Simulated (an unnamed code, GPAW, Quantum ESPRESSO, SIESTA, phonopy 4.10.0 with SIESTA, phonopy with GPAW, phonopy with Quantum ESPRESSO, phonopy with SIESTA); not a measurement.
# NaLiCl2 (R-3m): zone-centre modes from displaced atoms, part 2 of 2

Aim: the zone-centre modes of NaLiCl2 (R-3m) from the forces on displaced atoms, in more than one program.

Quantum ESPRESSO 7.5; DFT LDA, plane waves, GBRV ultrasoft pseudopotentials (first level; the others are named where they enter).

So far, highest optical zone-centre mode (no LO-TO term) (cm⁻¹): step 5 (force constants by phonopy, Quantum ESPRESSO LDA (own cell)) 335; step 8 (force constants by phonopy, GPAW LDA (own cell)) 336.

The structure was built from a prototype and need not be the compound's stable phase.

## (11) Displaced cells, SIESTA LDA SZP

The input, forces.py:

```python
import os
import numpy as np
from ase.io import read, write
from ase.units import Rydberg
from ase.calculators.siesta import Siesta
from ase.calculators.siesta.parameters import Species
from glob import glob

def calculator(label):
    return Siesta(label='siesta', directory=label, command='mpirun -n 4 siesta < PREFIX.fdf > PREFIX.out', xc='PW92', basis_set='SZP',
                  energy_shift=0.01 * Rydberg, mesh_cutoff=800 * Rydberg, spin='non-polarized', pseudo_path=os.path.abspath('pseudo'), symlink_pseudos=True,
                  species=[Species(symbol=e, basis_set='SZP', pseudopotential=e + '.psml') for e in ['Li', 'Na', 'Cl']],
                  fdf_arguments={'kgrid.MonkhorstPack': ['6 0 0 0.0', '0 6 0 0.0', '0 0 6 0.0'], 'SCF.DM.Tolerance': 1e-6, 'MaxSCFIterations': 200, 'SCF.MustConverge': True,
                                 'ElectronicTemperature': '0.01 eV', 'SCF.Mixer.Weight': 0.2, 'SCF.Mixer.History': 8, 'Diag.ParallelOverK': True, 'PAO.Polarization.NonPerturbative': True,
                                 'Grid.CellSampling': ['0.5 0.5 0.0', '0.5 0.0 0.5', '0.0 0.5 0.5']})

forces = []
for name in sorted(glob('POSCAR-*')):
    atoms = read(name, format='vasp')
    atoms.calc = calculator(name.replace('POSCAR', 'disp'))
    forces.append(atoms.get_forces())
    print(name, 'energy', round(atoms.get_potential_energy(), 6), 'eV  largest force', round(float(abs(forces[-1]).max()), 5), 'eV/A', flush=True)
np.save('forces.npy', np.array(forces))
```

The input, POSCAR:

```
Li Na Cl
 1.0000000000000000
     1.8383367098673489    1.0613641943030827    6.0962431999999982
    -1.8383367098673482    1.0613641943030823    6.0962431999999982
     0.0000000000000000   -2.1227283886061730    6.0962432000000000
 Li  Na  Cl 
   1   1   2
Direct
  0.0000000000000000 -0.0000000000000000 -0.0000000000000000
  0.5000000000000000  0.4999999999999999  0.5000000000000000
  0.2573958000000000  0.2573958000000000  0.2573958000000000
  0.7426042000000002  0.7426041999999999  0.7426042000000002
```

The input, displace.py:

```python
import phonopy
from phonopy.interface.calculator import read_crystal_structure, write_supercells_with_displacements

cell, info = read_crystal_structure('POSCAR', interface_mode='vasp')
ph = phonopy.Phonopy(cell, supercell_matrix=[1, 1, 1], primitive_matrix='P')
ph.generate_displacements(distance=0.02)
write_supercells_with_displacements('vasp', ph.supercell, ph.supercells_with_displacements)
ph.save('phonopy_disp.yaml')
print(len(ph.supercells_with_displacements), 'displaced supercells of', len(ph.supercell), 'atoms')
```

Command:

```console
$ python displace.py
$ python forces.py
```

Worked out from the results:

```yaml
net_force_left_over_by_displaced_cell: 1.00e-4, 7.00e-5, 4.00e-5, 1.20e-4 eV/Å
```

The largest force components lie between 0.058 and 0.078 eV/Å.

## (12) Force constants by phonopy, SIESTA LDA SZP

The input, phonons.py:

```python
import numpy as np
import phonopy

ph = phonopy.load('phonopy_disp.yaml', produce_fc=False, is_nac=False)
f = np.load('forces.npy')
ph.forces = f - f.mean(axis=1, keepdims=True)
ph.produce_force_constants()
ph.symmetrize_force_constants()
ph.run_qpoints([[0, 0, 0]])
print('THz', np.round(ph.qpoints.frequencies[0], 3))
ph.set_irreps([0, 0, 0], degeneracy_tolerance=0.05)
ph.show_irreps()
```

Command:

```console
$ python phonons.py
```

Numbers from this step:

```
highest optical zone-centre mode (no LO-TO term) : 367.5 cm⁻¹
lowest optical zone-centre mode                  : 135.9 cm⁻¹
```

No LO-TO term; unit eigenvectors of the mass-weighted matrix. The modes at Γ (shares of kinetic energy by element, %):

```csv
mode,frequency (cm⁻¹),Li %,Na %,Cl %
1,0.0,7,23,70
2,0.0,7,23,70
3,0.0,7,23,70
4,135.9,0,0,100
5,135.9,0,0,100
6,192.8,5,77,19
7,192.8,5,77,19
8,204.8,0,0,100
9,218.9,7,63,29
10,240.3,89,0,11
11,240.3,89,0,11
12,367.5,86,14,1
```

The highest optical mode goes from 335 cm⁻¹ in the first level to 367 cm⁻¹ in the same cell.

## (13) The two compared: Quantum ESPRESSO LDA GBRV ultrasoft 45 (own cell) and SIESTA LDA SZP

Modes are paired by rank here, not by symmetry.

Worked out from the results:

- root-mean-square difference: 22.22 cm⁻¹
- largest difference: 36.6 cm⁻¹

Mode numbers are those of the first run; the acoustic modes at Γ are left out. Frequencies side by side, by row:

```csv
q (reciprocal lattice),mode,Quantum ESPRESSO LDA GBRV ultrasoft 45 (own cell) (cm⁻¹),SIESTA LDA SZP (cm⁻¹)
0 0 0,4,128.1,135.9
0 0 0,5,128.1,135.9
0 0 0,6,178.1,192.8
0 0 0,7,178.1,192.8
0 0 0,8,202.1,204.8
0 0 0,9,203.7,218.9
0 0 0,10,203.7,240.3
0 0 0,11,205,240.3
0 0 0,12,334.7,367.5
```

The largest difference on the solved modes is 36.6 cm⁻¹, 11 % of the first level's highest frequency, between 204 and 240 cm⁻¹ as paired by rank.

## (14) The ladder

Results are set side by side.

Optical modes at the zone centre, no LO-TO term. Levels:

```csv
level,volume (Å³/atom),highest (cm⁻¹),median (cm⁻¹),lowest optical (cm⁻¹),imaginary modes
Quantum ESPRESSO LDA GBRV ultrasoft 45 (own cell),17.84,334.7,202.1,128.1,0
GPAW LDA 650 (own cell),17.95,336.4,201,127.6,0
SIESTA LDA SZP,17.84,367.5,204.8,135.9,0
```

The highest mode spans 334.7 to 367.5 cm⁻¹ over the rows.

## (15) Outcome

```yaml
space_group_after_relaxation: R-3m
highest_and_lowest_optical_mode_quantum_espresso_lda_gbrv_ultrasoft_45_own_cell: 335 and 128 cm⁻¹
highest_and_lowest_optical_mode_gpaw_lda_650_own_cell: 336 and 128 cm⁻¹
highest_and_lowest_optical_mode_siesta_lda_szp: 368 and 136 cm⁻¹
highest_optical_zone_centre_mode_no_lo_to_term_first_level: 334.7 cm⁻¹
```

In words: With Quantum ESPRESSO LDA the optical modes of NaLiCl2 at the zone centre run from 128 to 335 cm⁻¹, so it is stable at Γ. Without the LO-TO term the highest polar mode is the transverse one. In the first level's cell, SIESTA LDA SZP misses Quantum ESPRESSO LDA GBRV ultrasoft 45 by 6.6 % of its highest frequency (root mean square). Each in its own relaxed cell, GPAW LDA 650 misses Quantum ESPRESSO LDA GBRV ultrasoft 45 by 0.45 % of its highest frequency (root mean square). GPAW LDA 650 (own cell) and SIESTA LDA SZP stand 6.3 % apart by the same measure. Where modes are paired by rank, a crossing of modes can hide larger changes than these shares show. No row of the table has an imaginary mode at the zone centre; other wavevectors were not solved. No LO-TO term was added to the displaced-cell results, so polar modes near Γ lack their splitting. These are harmonic frequencies at zero temperature: anharmonic shifts and linewidths and thermal expansion are left out. The unnamed code's run uses PAW files made for PBE under another functional. The structure is a hypothetical one, built on a prototype.

[Host names and launcher messages were left out of these logs when they were recorded.]

[Logs are printed without paths, hosts, clocks, repeated set-up lines and the standing remarks that a program may print on its own settings, such as how far it seeks lower states.]

[Hosts, paths, dates, database ids (printed as entryN), source tags and the programs' standing remarks are cut or masked in the printed files.]
